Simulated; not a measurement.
# BAs (honeycomb bilayer): band gap by G0W0 on HSE06, part 2 of 2

How far does one-shot GW move the HSE06 gap of BAs (honeycomb bilayer)?

HSE06, then G0W0 on it, plane waves, PAW. Known limits of the many-body steps: finite bands, screening cutoff and k mesh; no spin-orbit coupling in G0W0.

So far. Step 2 (HSE06 levels on the mesh and at listed points): Over mesh and listed points the gap is 0.635 eV, direct, at k = (0.333, 0.333, 0.000).

In doubt: masses and optical values from hybrid runs of this build are listed as unsure, which bears on the screening that GW takes from such a start.

## Step 3: The quasiparticle correction

G0W0 replaces the xc potential by a self-energy built once from the orbitals of the start. Levels are corrected in the window of bands that the input names, at points of the mesh.

This step: G0W0 on HSE06, plane waves, PAW; PAW set soft_1.

input.yaml

```yaml
crystal:
  lattice:
    - [3.3724150749, 0.0, 0.0]
    - [-1.6862075375, 2.920597127, 0.0]
    - [0.0, 0.0, 30.5]
  atoms:
    - { symbol: B, position: [0.3333333333, 0.6666666667, 0.4401952518] }
    - { symbol: As, position: [0.6666666667, 0.3333333333, 0.4402614248] }
    - { symbol: B, position: [0.3333333333, 0.6666666667, 0.5598047482] }
    - { symbol: As, position: [0.0, 0.0, 0.5597385752] }
  periodic: [true, true, false]
kpoints:
  mp_grid: { grid: [6, 6, 1] }
hamiltonian:
  xc: hse06
  pseudopotentials: { kind: paw, paw: { folder: soft_1 } }
scf:
  occupations: { method: fixed }
gw:
  n_empty_bands: 205
  ecut_chi: 45
  qp_bands: [v2, c2]
  qp_kpoints: band_edges
  screening: { model: contour_deformation }
```

Started as:

```console
dft run input.yaml --threads 4 --pin off --max-ram 17510MiB --backend cpu --events-out ev --progress --plain --runs-dir out
```

Numbers of over 12 decimals in the logs are rounded to 6 here.

The log of the run:

```text
[...]
Crystal: 4 atoms, lattice volume = 300.409 Å³
Basis set: ecut = 420 eV, 5897 PW (Γ)
Bands: 22, of which v1, the nominal top of the filled ones, is band 18 counted from 1 (17 counted from 0)
Symmetry: 12 space group operations
[...]
k-points: 7 of 36
[...]
SCF iter   8: F=-10022.629654 eV  HF=-10022.629654 eV  |F-HF|=3.23e-8  |Δ(HF+E_count)|=   6.92e-7  Δρ=9.62e-6  dr2=1.67e-7  ethr=2.76e-8  ⟨swp⟩=3.6  Hψ=430  notcnv=0
SCF 1 stopped early in 8 iterations: F = -10022.629654 eV  dr2 = 1.67e-7
[...]
Frozen-core exchange: fock
SCF iter   1: F=—  HF=-10025.203973 eV  |F-HF|=—  |Δ(HF+E_count)|=         —  Δρ=3.08e-3  dr2=2.74e-2  ethr=4.63e-9  ⟨swp⟩=16.4  Hψ=1406  notcnv=1
[...]
SCF iter   7: F=-10025.193136 eV  HF=-10025.193137 eV  |F-HF|=4.60e-7  |Δ(HF+E_count)|=   1.14e-5  Δρ=1.46e-5  dr2=3.21e-6  ethr=4.63e-9  ⟨swp⟩=5.7  Hψ=592  notcnv=0
SCF 2 stopped early in 7 iterations: F = -10025.193136 eV  dr2 = 3.21e-6
hybrid outer 1: dexx = +1.179e-2 eV, tail = 7.13e-5 eV
[...]
Frozen-core exchange: fock
SCF iter   1: F=—  HF=-10025.193614 eV  |F-HF|=—  |Δ(HF+E_count)|=         —  Δρ=2.68e-5  dr2=1.27e-6  ethr=9.90e-7  ⟨swp⟩=3.7  Hψ=368  notcnv=0
[...]
SCF iter   4: F=-10025.193617 eV  HF=-10025.193617 eV  |F-HF|=3.67e-8  |Δ(HF+E_count)|=   1.09e-6  Δρ=4.82e-6  dr2=8.01e-8  ethr=5.15e-11  ⟨swp⟩=5.9  Hψ=676  notcnv=0  defer=9
SCF 3 converged in 4 iterations: F = -10025.193617 eV  dr2 = 8.01e-8
[...]
NSCF: frozen V_eff on 7 k-points
Exchange-term sweep: 0 of 7 (spin, k) points
Exchange-term sweep: 1 of 7 (spin, k) points
Exchange-term sweep: 2 of 7 (spin, k) points
Exchange-term sweep: 3 of 7 (spin, k) points
Exchange-term sweep: 4 of 7 (spin, k) points
Exchange-term sweep: 5 of 7 (spin, k) points
Exchange-term sweep: 6 of 7 (spin, k) points
Exchange-term sweep: 7 of 7 (spin, k) points
G₀W₀ screening: q 1/7
[... further progress lines ...]
[...]
Free energy (F): -10025.193618 eV
Frozen-core exchange: fock
[...]
Internal energy: -10025.193618 eV  (E = F + TS)
E sigma→0 (E₀):  -10025.193618 eV
Fermi energy:    -5.311407 eV
[...]
--- Band table (eV; the first three rows and the last of 7) ---
  k-point 0: bands = [... 14 lower, -7.1650, -7.1650, -7.1203, -7.1203, -1.0510, -0.5062]
  k-point 1: bands = [... 14 lower, -9.2483, -8.5022, -7.9407, -7.8496, -0.9022, -0.6381]
  k-point 2: bands = [... 14 lower, -9.0309, -8.9169, -8.5001, -7.1626, -1.8823, -1.7802]
  k-point 6: bands = [... 14 lower, -12.0219, -12.0219, -5.3114, -5.3114, -4.6766, -3.4634]
  the weakly bound empty levels are not read free of the cell's end (exact_exchange)
  guard bands above this table: 2 of the run's 22 bands. The solve was not asked for them (output.publish_guard_bands: true or output.eigenvalues: true publishes all)
--- G₀W₀: contour deformation, 7 samples at zero and on the imaginary axis and 2 off it, 36 q-points, 205 empty bands' worth ---
  eigenvalues of the whole cell's RPA ε∞ on this k-mesh (on a slab, of 1 + 4πα/V) = 1.1716, 20.2857, 20.2857; static W/v taken at q = 0 is 0.232926
  gw.qp_kpoints: band_edges: 5 of 7 stored k-points solved, in 1 pass; an edge of the gap read off the rows below is read off those points alone
    valence top: of the k-points left out ik 2 came nearest to being solved in a further pass, in band 18 (counted from 1, as in the quasiparticle table): it holds the edge there only if its correction is more favourable than any solved in that band by at least 1.612 eV; those differ by 0.239 eV
    conduction bottom: of the k-points left out ik 2 came nearest to being solved in a further pass, in band 19 (counted from 1, as in the quasiparticle table): it holds the edge there only if its correction is more favourable than any solved in that band by at least 2.426 eV; those differ by 0.503 eV
  `?` marks the rows in doubt; gw_qp.tsv's column doubts and the gw_qp event give each row's grounds
    ik  band        ε_KS         Σx   Σc(E_QP)       V_xc       Z   E_QP_lin       E_QP  E_QP is
     0    17     -7.1203   -17.7597     2.2604   -15.9075  0.6458    -6.7298    -6.7121  root
     0    18     -7.1203   -17.7597     2.2604   -15.9075  0.6458    -6.7298    -6.7121  root
     0    19     -1.0510    -2.2376    -2.5435    -4.5919  0.7186    -1.2367    -1.2403  root
     0    20     -0.5062    -3.3652    -2.5248    -5.8484  0.6773    -0.5476    -0.5478  root
     1    17     -7.9407   -17.5803     2.4276   -15.5471  0.6322    -7.5642    -7.5464  root
     1    18     -7.8496   -17.6472     2.4073   -15.6404  0.6368    -7.4672    -7.4491  root
     1    19     -0.9022    -8.3399    -4.1606   -12.8140  0.6452    -0.5727    -0.5888  root
     1    20     -0.6381    -8.6833    -4.2893   -13.2966  0.6269    -0.2868    -0.3141  root
     3    17     -6.6464   -13.1494     1.3481   -11.9714  0.6291    -6.4801    -6.4762  root
     3    18     -6.4486   -13.7912     1.4984   -12.4654  0.6393    -6.2795    -6.2761  root
     3    19     -3.3112    -6.9008    -3.4375   -10.4701  0.6488    -3.1772    -3.1794  root
     3    20     -3.1473    -7.9921    -3.1816   -11.3402  0.6479    -2.9768    -2.9809  root
     5    17     -7.1019   -13.2164     1.6007   -11.8091  0.8465    -6.8130    -6.9084  root ?
     5    18     -6.1013   -13.6736     1.2607   -12.5947  0.6462    -5.9230    -5.9195  root
     5    19     -3.1570    -7.4685    -3.3345   -10.9627  0.6486    -2.9940    -2.9974  root
     5    20     -2.4862    -7.6742    -3.6300   -11.4486  0.5953    -2.3351    -2.3418  root ?
     6    17     -5.3114   -13.6778     0.9615   -12.8855  0.6523    -5.1455    -5.1422  root
     6    18     -5.3114   -13.6778     0.9615   -12.8855  0.6523    -5.1455    -5.1422  root
     6    19     -4.6766    -7.4817    -2.8457   -10.5060  0.6562    -4.4940    -4.4981  root
     6    20     -3.4634    -7.4315    -3.3416   -11.0246  1.0498    -2.9208    -3.2119  root ?
```

Wall time 3.6 min (4 threads of Arm Neoverse V1, shared host); peak memory 6.3 GiB.

This step gave:

| Property | Result |
| --- | --- |
| bands summed | 223 |
| plane waves in the screening matrix | 195 |
| q-points in the mesh | 36 |
| G0W0 gap over the corrected points | 0.6441 eV |
| k of the valence top | 0.3333, 0.3333, 0 |
| k of the conduction bottom | 0.3333, 0.3333, 0 |
| starting gap on the mesh | 0.6348 eV |
| Z at the valence top | 0.6523 |
| Z at the conduction bottom | 0.6562 |
| least direct G0W0 gap over the corrected points | 0.6441 eV |

Over 5 of 7 irreducible mesh points the G0W0 gap is 0.644 eV, direct, at k = (0.333, 0.333, 0.000). The HSE06 gap of this run on the mesh is 0.635 eV. The two states that bound the G0W0 gap lie that far apart at the start, so the correction of the gap is 0.644 − 0.635 = +0.009 eV. The program marks 3 of the 20 corrected levels as in doubt (Σc rises, Z under floor, Z outside unit interval, energies apart), neither edge state among them.

Labels follow the order of the start: v1 is the top filled band, c1 the lowest empty one; levels that stay degenerate share a row, the window can cut a multiplet, doubted levels are not marked in this list, bands outside the window were not corrected, and the list may be a part of the corrected levels. The levels before and after the correction (eV, zero at the valence-band top of each column):

|  | conduction bottom | valence top |
| --- | --- | --- |
| HSE06 | 0.63 | 0.00 |
| G0W0 | 0.64 | 0.00 |

```
                       level  occupation  energy (eV)
HSE06  (0.333 0.333 0) v2-v1           2        0.000
HSE06     (0.333 0.333 0) c1           0        0.635
HSE06     (0.333 0.333 0) c2           0        1.848
 G0W0  (0.333 0.333 0) v2-v1           2        0.000
 G0W0     (0.333 0.333 0) c1           0        0.644
 G0W0     (0.333 0.333 0) c2           0        1.930
```

The parts of the quasiparticle energy for the two states that bound the G0W0 gap, in eV on the run's own scale (QP = start + Σx + Σc − Vxc, with Σc at the quasiparticle energy):

```
             edge                      k  band   start       Σx      Σc      Vxc      Z      QP
      valence top  (0.333, 0.333, 0.000)    17  −5.311  −13.678   0.962  −12.886  0.652  −5.142
conduction bottom  (0.333, 0.333, 0.000)    19  −4.677   −7.482  −2.846  −10.506  0.656  −4.498
```

For a hybrid start, Vxc holds its share of exact exchange.

## Step 4: Side by side

Each gap is the least one over the points named; times are wall times on shared hosts, not benchmarks. A G0W0 time includes the run's own self-consistent start. Runs with listed points see these and the mesh alone, so an edge that moves elsewhere is missed.

```
     level   mesh       files, cutoff  bands summed, screening                          points  gap (eV)            valence top      conduction bottom  least direct gap (eV)     time
     HSE06  6×6×1  soft_1 PAW, 420 eV                        -          mesh and listed points     0.635  (0.333, 0.333, 0.000)  (0.333, 0.333, 0.000)                  0.635     55 s
G0W0@HSE06  6×6×1  soft_1 PAW, 420 eV               223, 45 eV  5 of 7 irreducible mesh points     0.644  (0.333, 0.333, 0.000)  (0.333, 0.333, 0.000)                  0.644  3.6 min
```

## Step 5: Results

| Quantity | Value |
| --- | --- |
| HSE06 gap over mesh and listed points | 0.635 eV, direct, at k = (0.333, 0.333, 0.000) |
| G0W0@HSE06 gap over 5 of 7 irreducible mesh points | 0.644 eV, direct, at k = (0.333, 0.333, 0.000) |
| GW settings | 6×6×1 mesh, 205 empty bands, screening to 45 eV, PAW set soft_1 files |
| known limits | finite bands, screening cutoff and k mesh; no spin-orbit coupling in G0W0 |

In words: Over 5 of 7 irreducible mesh points the G0W0 gap is 0.644 eV, direct, at k = (0.333, 0.333, 0.000). The HSE06 gap of this run on the mesh is 0.635 eV. The two states that bound the G0W0 gap lie that far apart at the start, so the correction of the gap is 0.644 − 0.635 = +0.009 eV. The valence state moves by −5.142 − (−5.311) = +0.169 eV and the conduction state by −4.498 − (−4.677) = +0.179 eV, on the run's own scale; how far single levels stand from their limit in bands is not shown. Both edges that HSE06 shows over mesh and listed points lie at k points where levels were corrected. Levels at other points were not corrected, so a lower G0W0 gap elsewhere in the zone is not ruled out. No second run with other bands and screening cutoff is shown, so the distance to the basis limit is not known. On another start, G0W0@PBE runs of this series (6×6×1 mesh, soft_1 PAW; not shown as steps) give 0.400 eV with 197 bands and 41 eV and 0.423 eV with 461 bands and 75 eV. G0W0 on other starts in this series, not shown as steps and not all at these settings: 0.400 eV on PBE (6×6×1, soft_1 PAW, 197 bands, 41 eV). Two runs of this series at another level, not shown as steps, test spin-orbit coupling. PBE+SOC against PBE: 0.266 − 0.265 = +0.001 eV, with the same mesh, set of files (read in its fully relativistic form for the spin-orbit run) and cutoff, and both edges at the same k points. The spin-orbit run sees mesh and listed points alone, so its gap is an upper bound: the coupling can move an edge off these points, and the change over the zone, its sign included where it is small, is not known. What spin-orbit coupling does to the G0W0 levels was not computed, so no sum with the G0W0 gap is formed. For the G0W0 step: the program marks 3 of the 20 corrected levels as in doubt (Σc rises, Z under floor, Z outside unit interval, energies apart), neither edge state among them. The G0W0 runs are scalar-relativistic. No pair of G0W0 runs that differ in the mesh alone is shown (6×6×1 is a supercell whose nearest images lie 20 Å apart), so the error from the mesh is not known here. G0W0 is shown with one set of atomic data (soft_1 PAW), so the error from the files is not known here.

[Paths, hosts, dates, memory and timing lines, banners, echoed tables and standing remarks are left out of the program output.]

[Logs are printed without paths, hosts, clocks, repeated set-up lines and the standing remarks that a program may print on its own settings, such as how far it seeks lower states.]

[Runs of the session that timed out or met a known fault of the program may be left out.]

[Cells called generated may have been cut or substituted from an entry of the Crystallography Open Database or the Materials Project.]

[Hosts, paths, dates, database ids (printed as entryN), source tags and the programs' standing remarks are cut or masked in the printed files.]
